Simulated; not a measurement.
# Simulated STM of V(110)-(2x1) missing row

Aim: Tersoff-Hamann images and vacuum spectra of V(110)-(2x1) missing row.

Program: an electronic-structure code. Level of theory: plane-wave DFT, PBE-D3(BJ), built-in PAW, in the first sound run; inputs show where later runs differ. Results are calculated unless marked as measured.

## (1) Set-up

The cell holds 7 atoms: 7 V. Cell: a = 5.231 Å, b = 2.615 Å, c = 23.406 Å, α = 90.0°, β = 90.0°, γ = 70.5°. Vacuum lies along c.

## (2) Relaxing the slab

The structure is relaxed first, because levels and dipoles at a surface follow the positions of the outer atoms.

The input, input.yaml:

```yaml
crystal:
  lattice:
    - [5.2307934389, 0.0, 0.0]
    - [0.8717989065, 2.4658196744, 0.0]
    - [0.0, 0.0, 23.4063874376]
  atoms:
    - { symbol: V, position: [0.0, 0.0, 0.3631487355] }
    - { symbol: V, position: [0.5, 0.0, 0.3631487355] }
    - { symbol: V, position: [0.25, 0.5, 0.4543829118] }
    - { symbol: V, position: [0.75, 0.5, 0.4543829118] }
    - { symbol: V, position: [0.0, 0.0, 0.5456170882] }
    - { symbol: V, position: [0.5, 0.0, 0.5456170882] }
    - { symbol: V, position: [0.25, 0.5, 0.6368512645] }
kpoints:
  mp_grid: { grid: [6, 11, 1] }
hamiltonian:
  xc: pbe
  dispersion: d3bj
scf:
  occupations: { method: fermi_dirac, width: 0.1 }
  convergence: { dr2_threshold: 1.0e-08 }
efield:
  axis: 3
  dipole_correction: true
  ramp_position: 0.97
  ramp_width: 0.06
relax:
  f_tol: 0.015
  max_steps: 90
  constraints: [{ sites: [0, 1, 2, 3] }]
output:
  write_potential: true
  write_density: true
  volumetric_format: npy
```

Launch:

```bash
$ dft run input.yaml --threads 2 --pin off --max-ram 3072MiB --backend cpu --events-out ev --progress --plain --runs-dir out
```

Numbers of over 12 decimals in the logs are rounded to 6 here.

Log:

```text
Engine: dft, aarch64-unknown-linux-gnu
Pseudopotentials: kind: paw
Pseudopotential: V, paw, valence charge 13, recommended cutoff 420 eV (normal), V.paw
Functional definition: PBE
  parameter kappa = 0.804
  parameter beta = 0.066725
  exchange = pbe_x(kappa = kappa, mu = beta*pi^2/3)
  correlation = pbe_c(beta = beta)
Crystal: 7 atoms, lattice volume = 301.900 Å³
Basis set: ecut = 420 eV, 5893 PW (Γ), exchange–correlation on 72×36×320 points (8 copies of the dense FFT grid, shifted against one another)
Bands: 55, of which v1, the nominal top of the filled ones, is band 46 counted from 1 (45 counted from 0)
Symmetry: 2 space group operations
Space group: P2 (ITA 3), of the structure as read, at distance tolerance 6.7e-5 Å
k-points: 34 of 66
Non-local potential: V, projectors of the file, l = 0: 3, l = 1: 2, l = 2: 3, l = 3: 1
PAW form: soft (Blöchl's): semilocal exchange-correlation on the pseudo side does not see the compensation charge
PAW one-centre angular grid: V, 590 points (default); XC on 64 Gauss nodes
Initial density: superposition of atomic densities (neutral atoms: chi_scale 0, normalization atom), corrected by the library's trained network
Initial wavefunctions: pseudopotential atomic-orbital guess
Functional: x = pbe(κ = 0.804, μ = 0.219515), c = pbe(β = 0.066725)
SCF iter   1: F=—  HF=-20385.009519 eV  |F-HF|=—  |Δ(HF+E_count)|=         —  Δρ=2.09e-2  dr2=1.31e1  ethr=1.77e-3  p=0.103 e·Å  D=6.15e-2 V/Å  ΔV_dip=-1.44 eV  dr2_dipole=5.84e0  V_vac-E_F(+/−)=3.43/4.87 eV  ⟨swp⟩=9.2  Hψ=8356  notcnv=0
efield: sawtooth ramp at fractional position 0.9700 (set: `efield.ramp_position`, or a place that a band, a saddle search or an elastic batch's reference lends), width 0.0600; the density the first Hamiltonian is built on has a dipole p = 0.103 e·Å; the dipole correction subtracts the counter field D = 6.15e-2 V/Å, which shifts the + side's vacuum level by -1.44 eV against the − side's; the planar-averaged density in the ramp window peaks in size at 4.1e-5 e/Å³
preconditioner: auto → LDOS  [metal: Δε(μ)=0.017 eV  Ē_g=2.434 eV  σ=0.100 eV  W_gap=0.04  n_scr=42 (ndim 8)  ℏωp=12.6 eV  f_vac=0.582  D(μ)=13.50/eV (n_scr^D=116)  β→1.0]
SCF iter   2: F=—  HF=-20384.895967 eV  |F-HF|=—  |Δ(HF+E_count)|=   1.14e-1  Δρ=5.68e-3  dr2=2.24e-1  ethr=1.77e-3  p=0.079 e·Å  D=4.76e-2 V/Å  ΔV_dip=-1.11 eV  dr2_dipole=1.55e-2  V_vac-E_F(+/−)=3.61/4.73 eV  ⟨swp⟩=2.3  Hψ=2349  notcnv=0
SCF iter   3: F=—  HF=-20384.893012 eV  |F-HF|=—  |Δ(HF+E_count)|=   2.96e-3  Δρ=3.28e-3  dr2=8.21e-2  ethr=2.46e-4  p=0.092 e·Å  D=5.49e-2 V/Å  ΔV_dip=-1.29 eV  dr2_dipole=1.08e-2  V_vac-E_F(+/−)=3.48/4.77 eV  ⟨swp⟩=2.4  Hψ=2781  notcnv=0
SCF iter   4: F=—  HF=-20384.887192 eV  |F-HF|=—  |Δ(HF+E_count)|=   5.82e-3  Δρ=5.67e-4  dr2=3.03e-3  ethr=9.02e-5  p=0.088 e·Å  D=5.30e-2 V/Å  ΔV_dip=-1.24 eV  dr2_dipole=8.32e-4  V_vac-E_F(+/−)=3.52/4.76 eV  ⟨swp⟩=2.0  Hψ=2256  notcnv=0
SCF iter   5: F=—  HF=-20384.887024 eV  |F-HF|=—  |Δ(HF+E_count)|=   1.67e-4  Δρ=1.72e-4  dr2=1.93e-4  ethr=3.33e-6  p=0.089 e·Å  D=5.31e-2 V/Å  ΔV_dip=-1.24 eV  dr2_dipole=6.55e-6  V_vac-E_F(+/−)=3.52/4.76 eV  ⟨swp⟩=2.1  Hψ=2603  notcnv=0
SCF iter   6: F=—  HF=-20384.887042 eV  |F-HF|=—  |Δ(HF+E_count)|=   1.77e-5  Δρ=4.30e-5  dr2=1.36e-5  ethr=2.12e-7  p=0.089 e·Å  D=5.34e-2 V/Å  ΔV_dip=-1.25 eV  dr2_dipole=2.63e-6  V_vac-E_F(+/−)=3.51/4.76 eV  ⟨swp⟩=2.1  Hψ=2992  notcnv=0
SCF iter   7: F=—  HF=-20384.886971 eV  |F-HF|=—  |Δ(HF+E_count)|=   7.13e-5  Δρ=2.02e-5  dr2=4.30e-6  ethr=1.49e-8  p=0.089 e·Å  D=5.36e-2 V/Å  ΔV_dip=-1.25 eV  dr2_dipole=1.06e-7  V_vac-E_F(+/−)=3.51/4.76 eV  ⟨swp⟩=2.6  Hψ=2779  notcnv=0
SCF iter   8: F=—  HF=-20384.887052 eV  |F-HF|=—  |Δ(HF+E_count)|=   8.16e-5  Δρ=8.00e-6  dr2=5.68e-7  ethr=4.73e-9  p=0.090 e·Å  D=5.37e-2 V/Å  ΔV_dip=-1.26 eV  dr2_dipole=2.58e-9  V_vac-E_F(+/−)=3.51/4.77 eV  ⟨swp⟩=1.9  Hψ=2084  notcnv=0
SCF iter   9: F=—  HF=-20384.887053 eV  |F-HF|=—  |Δ(HF+E_count)|=   2.01e-7  Δρ=2.27e-6  dr2=2.60e-8  ethr=6.24e-10  p=0.090 e·Å  D=5.38e-2 V/Å  ΔV_dip=-1.26 eV  dr2_dipole=9.54e-10  V_vac-E_F(+/−)=3.51/4.77 eV  ⟨swp⟩=2.1  Hψ=2454  notcnv=0
SCF iter  10: F=-20384.887053 eV  HF=-20384.887053 eV  |F-HF|=3.55e-9  |Δ(HF+E_count)|=   4.45e-8  Δρ=1.19e-6  dr2=9.05e-9  ethr=1.10e-11  p=0.090 e·Å  D=5.38e-2 V/Å  ΔV_dip=-1.26 eV  dr2_dipole=1.86e-9  V_vac-E_F(+/−)=3.51/4.77 eV  ⟨swp⟩=10.7  Hψ=12824  notcnv=0
SCF 1 converged in 10 iterations: F = -20384.887053 eV  dr2 = 9.05e-9
  greatest PAW one-centre occupation: 1.000 electrons in one spin orbital (limit 2), on the V atom at site 3 (counted from 0), in its partial waves of l = 0
relax step   1: F+E_penalty+E_count = -20384.88705269 eV  Δ(F+E_penalty+E_count) = +0.000e0 eV  max|allowed force component| = 1.814e0 eV/Å  Δτ_max = 0.0000 Å  (10 SCF iters, accepted)
Initial density: handed on by an earlier stage of this run
Initial wavefunctions: those handed on with the density
SCF iter   1: F=—  HF=-20385.331328 eV  |F-HF|=—  |Δ(HF+E_count)|=         —  Δρ=1.68e-2  dr2=3.14e0  ethr=3.10e-3  p=0.090 e·Å  D=5.38e-2 V/Å  ΔV_dip=-1.26 eV  dr2_dipole=4.83e-3  V_vac-E_F(+/−)=3.55/4.81 eV  ⟨swp⟩=4.6  Hψ=4517  notcnv=0
efield: sawtooth ramp at fractional position 0.9700 (set: `efield.ramp_position`, or a place that a band, a saddle search or an elastic batch's reference lends), width 0.0600; the density the first Hamiltonian is built on has a dipole p = 0.090 e·Å; the dipole correction subtracts the counter field D = 5.38e-2 V/Å, which shifts the + side's vacuum level by -1.26 eV against the − side's; the planar-averaged density in the ramp window peaks in size at 2.8e-6 e/Å³
preconditioner: auto → LDOS  [metal: Δε(μ)=0.004 eV  Ē_g=2.543 eV  σ=0.100 eV  W_gap=0.01  n_scr=42 (ndim 8)  ℏωp=12.6 eV  f_vac=0.590  D(μ)=12.25/eV (n_scr^D=100)  β→1.0]
SCF iter   2: F=—  HF=-20385.308594 eV  |F-HF|=—  |Δ(HF+E_count)|=   2.27e-2  Δρ=1.07e-2  dr2=1.47e0  ethr=3.10e-3  p=0.119 e·Å  D=7.15e-2 V/Å  ΔV_dip=-1.67 eV  dr2_dipole=2.52e-1  V_vac-E_F(+/−)=3.10/4.78 eV  ⟨swp⟩=2.4  Hψ=3028  notcnv=0
SCF iter   3: F=—  HF=-20385.200875 eV  |F-HF|=—  |Δ(HF+E_count)|=   1.08e-1  Δρ=1.94e-3  dr2=4.39e-2  ethr=1.62e-3  p=0.096 e·Å  D=5.74e-2 V/Å  ΔV_dip=-1.34 eV  dr2_dipole=5.45e-3  V_vac-E_F(+/−)=3.44/4.78 eV  ⟨swp⟩=2.4  Hψ=2798  notcnv=0
SCF iter   4: F=—  HF=-20385.197791 eV  |F-HF|=—  |Δ(HF+E_count)|=   3.08e-3  Δρ=9.96e-4  dr2=1.22e-2  ethr=4.83e-5  p=0.093 e·Å  D=5.55e-2 V/Å  ΔV_dip=-1.30 eV  dr2_dipole=4.58e-3  V_vac-E_F(+/−)=3.48/4.78 eV  ⟨swp⟩=2.9  Hψ=3335  notcnv=0
[...]
SCF iter  11: F=—  HF=-20385.344385 eV  |F-HF|=—  |Δ(HF+E_count)|=   4.23e-8  Δρ=1.93e-6  dr2=2.11e-8  ethr=7.99e-11  p=0.081 e·Å  D=4.87e-2 V/Å  ΔV_dip=-1.14 eV  dr2_dipole=2.29e-9  V_vac-E_F(+/−)=3.64/4.78 eV  ⟨swp⟩=2.1  Hψ=2359  notcnv=0
SCF iter  12: F=-20385.344385 eV  HF=-20385.344385 eV  |F-HF|=2.64e-9  |Δ(HF+E_count)|=   3.30e-9  Δρ=5.87e-7  dr2=1.55e-9  ethr=1.10e-11  p=0.081 e·Å  D=4.87e-2 V/Å  ΔV_dip=-1.14 eV  dr2_dipole=1.52e-11  V_vac-E_F(+/−)=3.64/4.78 eV  ⟨swp⟩=9.4  Hψ=12032  notcnv=0
SCF 3 converged in 12 iterations: F = -20385.344385 eV  dr2 = 1.55e-9
relax step   3: F+E_penalty+E_count = -20385.34438519 eV  Δ(F+E_penalty+E_count) = -1.472e-1 eV  max|allowed force component| = 2.315e-1 eV/Å  Δτ_max = 0.1949 Å  (12 SCF iters, accepted)
[...]
relax step   4: F+E_penalty+E_count = -20385.36143598 eV  Δ(F+E_penalty+E_count) = -1.705e-2 eV  max|allowed force component| = 7.512e-2 eV/Å  Δτ_max = 0.0977 Å  (11 SCF iters, accepted)
SCF iter   1: F=—  HF=-20385.366643 eV  |F-HF|=—  |Δ(HF+E_count)|=         —  Δρ=3.47e-3  dr2=2.19e-1  ethr=1.72e-3  p=0.080 e·Å  D=4.80e-2 V/Å  ΔV_dip=-1.12 eV  dr2_dipole=3.64e-2  V_vac-E_F(+/−)=3.66/4.79 eV  ⟨swp⟩=2.0  Hψ=2605  notcnv=0
efield: sawtooth ramp at fractional position 0.9700 (set: `efield.ramp_position`, or a place that a band, a saddle search or an elastic batch's reference lends), width 0.0600; the density the first Hamiltonian is built on has a dipole p = 0.080 e·Å; the dipole correction subtracts the counter field D = 4.80e-2 V/Å, which shifts the + side's vacuum level by -1.12 eV against the − side's; the planar-averaged density in the ramp window peaks in size at 3.7e-6 e/Å³
preconditioner: auto → LDOS  [metal: Δε(μ)=0.008 eV  Ē_g=2.596 eV  σ=0.100 eV  W_gap=0.02  n_scr=42 (ndim 8)  ℏωp=12.6 eV  f_vac=0.599  D(μ)=12.19/eV (n_scr^D=100)  β→1.0]
SCF iter   2: F=—  HF=-20385.362508 eV  |F-HF|=—  |Δ(HF+E_count)|=   4.13e-3  Δρ=9.80e-4  dr2=8.95e-3  ethr=2.41e-4  p=0.078 e·Å  D=4.68e-2 V/Å  ΔV_dip=-1.10 eV  dr2_dipole=8.76e-5  V_vac-E_F(+/−)=3.69/4.79 eV  ⟨swp⟩=1.1  Hψ=2179  notcnv=0
SCF iter   3: F=—  HF=-20385.362695 eV  |F-HF|=—  |Δ(HF+E_count)|=   1.87e-4  Δρ=5.57e-4  dr2=2.52e-3  ethr=9.84e-6  p=0.079 e·Å  D=4.75e-2 V/Å  ΔV_dip=-1.11 eV  dr2_dipole=1.45e-4  V_vac-E_F(+/−)=3.67/4.78 eV  ⟨swp⟩=2.5  Hψ=3116  notcnv=0
SCF iter   4: F=—  HF=-20385.362483 eV  |F-HF|=—  |Δ(HF+E_count)|=   2.12e-4  Δρ=1.33e-4  dr2=2.23e-4  ethr=2.77e-6  p=0.079 e·Å  D=4.75e-2 V/Å  ΔV_dip=-1.11 eV  dr2_dipole=2.13e-5  V_vac-E_F(+/−)=3.67/4.78 eV  ⟨swp⟩=2.0  Hψ=2434  notcnv=0
SCF iter   5: F=—  HF=-20385.362484 eV  |F-HF|=—  |Δ(HF+E_count)|=   1.22e-6  Δρ=5.80e-5  dr2=3.17e-5  ethr=2.45e-7  p=0.080 e·Å  D=4.77e-2 V/Å  ΔV_dip=-1.12 eV  dr2_dipole=4.58e-6  V_vac-E_F(+/−)=3.67/4.78 eV  ⟨swp⟩=1.9  Hψ=2322  notcnv=0
SCF iter   6: F=—  HF=-20385.362386 eV  |F-HF|=—  |Δ(HF+E_count)|=   9.80e-5  Δρ=1.02e-5  dr2=8.69e-7  ethr=3.48e-8  p=0.080 e·Å  D=4.77e-2 V/Å  ΔV_dip=-1.12 eV  dr2_dipole=5.89e-8  V_vac-E_F(+/−)=3.67/4.78 eV  ⟨swp⟩=1.7  Hψ=2146  notcnv=0
SCF iter   7: F=—  HF=-20385.362479 eV  |F-HF|=—  |Δ(HF+E_count)|=   9.32e-5  Δρ=4.13e-6  dr2=1.10e-7  ethr=9.55e-10  p=0.080 e·Å  D=4.78e-2 V/Å  ΔV_dip=-1.12 eV  dr2_dipole=2.35e-8  V_vac-E_F(+/−)=3.66/4.78 eV  ⟨swp⟩=3.1  Hψ=3340  notcnv=0
SCF iter   8: F=—  HF=-20385.362479 eV  |F-HF|=—  |Δ(HF+E_count)|=   2.71e-8  Δρ=1.60e-6  dr2=2.11e-8  ethr=1.21e-10  p=0.080 e·Å  D=4.78e-2 V/Å  ΔV_dip=-1.12 eV  dr2_dipole=1.64e-10  V_vac-E_F(+/−)=3.66/4.78 eV  ⟨swp⟩=2.7  Hψ=3230  notcnv=0
SCF iter   9: F=-20385.362479 eV  HF=-20385.362479 eV  |F-HF|=3.44e-9  |Δ(HF+E_count)|=   2.97e-8  Δρ=8.03e-7  dr2=2.95e-9  ethr=1.10e-11  p=0.080 e·Å  D=4.78e-2 V/Å  ΔV_dip=-1.12 eV  dr2_dipole=2.23e-10  V_vac-E_F(+/−)=3.66/4.78 eV  ⟨swp⟩=10.2  Hψ=12347  notcnv=0
SCF 5 converged in 9 iterations: F = -20385.362479 eV  dr2 = 2.95e-9
relax step   5: F+E_penalty+E_count = -20385.36247943 eV  Δ(F+E_penalty+E_count) = -1.043e-3 eV  max|allowed force component| = 7.438e-3 eV/Å  Δτ_max = 0.0144 Å  (9 SCF iters, accepted)
NSCF: frozen V_eff on 34 k-points
the band table was solved once a step of the walk had ended and its energy, with any forces and stress, was formed, with the checks that follow a solve (8861 applications of the Hamiltonian). They found nothing against the state; the energy, forces and stress were not computed again (output.eigenvalues in the input reference)
WARN: The output density's exchange-correlation potential varies sharply where the density is thin. Do not read a vacuum level from v_tot or v_xc, or from such a field of the output density. On a cell that repeats whose density bears no net charge and no dipole along the vacuum's axis use v_es (v_loc + v_h of the components); under efield.dipole_correction with no amplitude use v_es + v_field, which holds any externa [...]
SCF converged after 9 iterations
Free energy (F): -20385.362479 eV
Harris-Foulkes:  -20385.362479 eV  (|F-HF|=3.44e-9)
Internal energy: -20384.966491 eV  (E = F + TS)
E sigma→0 (E₀):  -20385.164485 eV
Entropy (-TS):   -0.395989 eV (-56.570 meV/atom)
Fermi energy:    2.456459 eV
Dipole field:    D = 0.047857 V/Å  (p = 0.079846 e·Å, saw-weighted, corrected)
Work function:   Φ+ = 3.6639 eV   Φ− = 4.7841 eV
Levels:          The Fermi level and band energies are counted from a zero that moves with the ramp; work functions are not
--- Per-component energies (eV) ---
  E_band       = -2299.125122
  E_kinetic    = 2347.040242
  E_local      = -114694.429032  (includes V_loc(G=0)·N_el)
  E_nonlocal   = -310.250301
  E_hartree    = 56447.669735
  E_xc         = -906.561880
  E_vxc        = -1148.671920  (∫ρ·V_xc dr)
  E_paw        = -7792.933904  (= ΣΔE_a)
  E_vpaw       = -1390.560984  (= ΣTr[D̂ρ^β])
  E_aug_tail   = 0.001850  (compensation charges beyond the density's cutoff)
  E_efield     = 0.001911  (sawtooth field / dipole correction)
  E_vefield    = 2.406848  (∫n·V_field dr)
  E_ewald      = 44527.690426
  E_disp       = -3.195537  (pairwise vdW)
  E_smearing   = -0.395989  (= −TS)
  E_closure    = 0.000000  (closes the sum)
  Σ components = -20385.362479   (vs F -20385.362479, Δ=0.00e0)
--- Forces (eV/Å), atoms counted from 1 ---
  atom   1  V      0.03018651    -0.07353501     0.71955047
  atom   2  V     -0.03018651     0.07353501     0.71955047
  atom   3  V      0.00000000     0.00000000    -1.13229345
  atom   4  V      0.00000000     0.00000000    -0.31193916
  atom   5  V      0.00689348     0.00743765     0.00207272
  atom   6  V     -0.00689348    -0.00743765     0.00207272
  atom   7  V      0.00000000     0.00000000     0.00096877
  max |Σ_I F_I| component: 1.75e-5 eV/Å
--- Band table (eV; the first three rows and the last of 34) ---
  k-point 0: bands = [... 42 lower, 2.1411, 2.2990, 2.4927, 2.6254, 2.7370, 3.1117, 3.2809, 3.5324, ... 5 higher]
  k-point 1: bands = [... 42 lower, 2.1182, 2.2382, 2.4082, 2.6046, 2.7273, 2.8358, 3.0509, 3.3359, ... 5 higher]
  k-point 2: bands = [... 42 lower, 2.0083, 2.1989, 2.2578, 2.2805, 2.3898, 2.6090, 2.9527, 3.0808, ... 5 higher]
  k-point 33: bands = [... 42 lower, 1.9819, 2.2188, 2.5344, 2.5996, 2.6722, 3.0204, 3.3025, 3.5421, ... 5 higher]
--- Relaxed structure (5 steps of the walk, 5 accepted, 0 SCFs on fresh bases) ---
  F+E_penalty+E_count = -20385.36247943 eV   max|allowed force component| = 7.438e-3 eV/Å
  atoms:
    - { symbol: V, position: [0.0, 0.0, 0.363149] }
    - { symbol: V, position: [0.500000, 0.0, 0.363149] }
    - { symbol: V, position: [0.250000, 0.500000, 0.454383] }
    - { symbol: V, position: [0.750000, 0.500000, 0.454383] }
    - { symbol: V, position: [-0.000681094, 0.023803, 0.541745] }
    - { symbol: V, position: [0.500681, -0.023803, 0.541745] }
    - { symbol: V, position: [0.250000, 0.500000, 0.616429] }
```

Run time: 2.5 min. Hardware: 2 threads of Arm Neoverse V1, shared host; peak memory 0.74 GiB; 4.9 min of CPU time.

This run has no spin polarisation, although V can carry a moment.

Relaxation path:

```
step  energy less that of the first step (eV)  largest force component (eV/Å)
   1                                   0.0000                          1.8142
   2                                  -0.3101                          1.1922
   3                                  -0.4573                          0.2315
   4                                  -0.4744                          0.0751
   5                                  -0.4754                          0.0074
```

The run keeps the 2 symmetry operations that it works with, so distortions that break them were not tested.

The atoms that moved most (Å):

```
atom      dx      dy      dz  length
  V7   0.000   0.000  -0.478   0.478
  V5   0.017   0.059  -0.091   0.109
  V6  -0.017  -0.059  -0.091   0.109
```

This step gave:

- energy at zero smearing: -20385.1645 eV
- work function, upper face: 3.664 eV
- work function, lower face: 4.784 eV
- dipole along the normal: 0.07985 e·Å
- step between the vacuum levels: -1.120 eV

The relaxation took 5 steps and lowered the energy by 0.48 eV; the largest force on the free atoms ends at 0.0074 eV/Å.

The work function of the upper face is 3.66 eV.

(Continued in part 2 of 3.)

[Logs are printed without paths, hosts, clocks, repeated set-up lines and the standing remarks that a program may print on its own settings, such as how far it seeks lower states.]

[Hosts, paths, dates, database ids (printed as entryN), source tags and the programs' standing remarks are cut or masked in the printed files.]
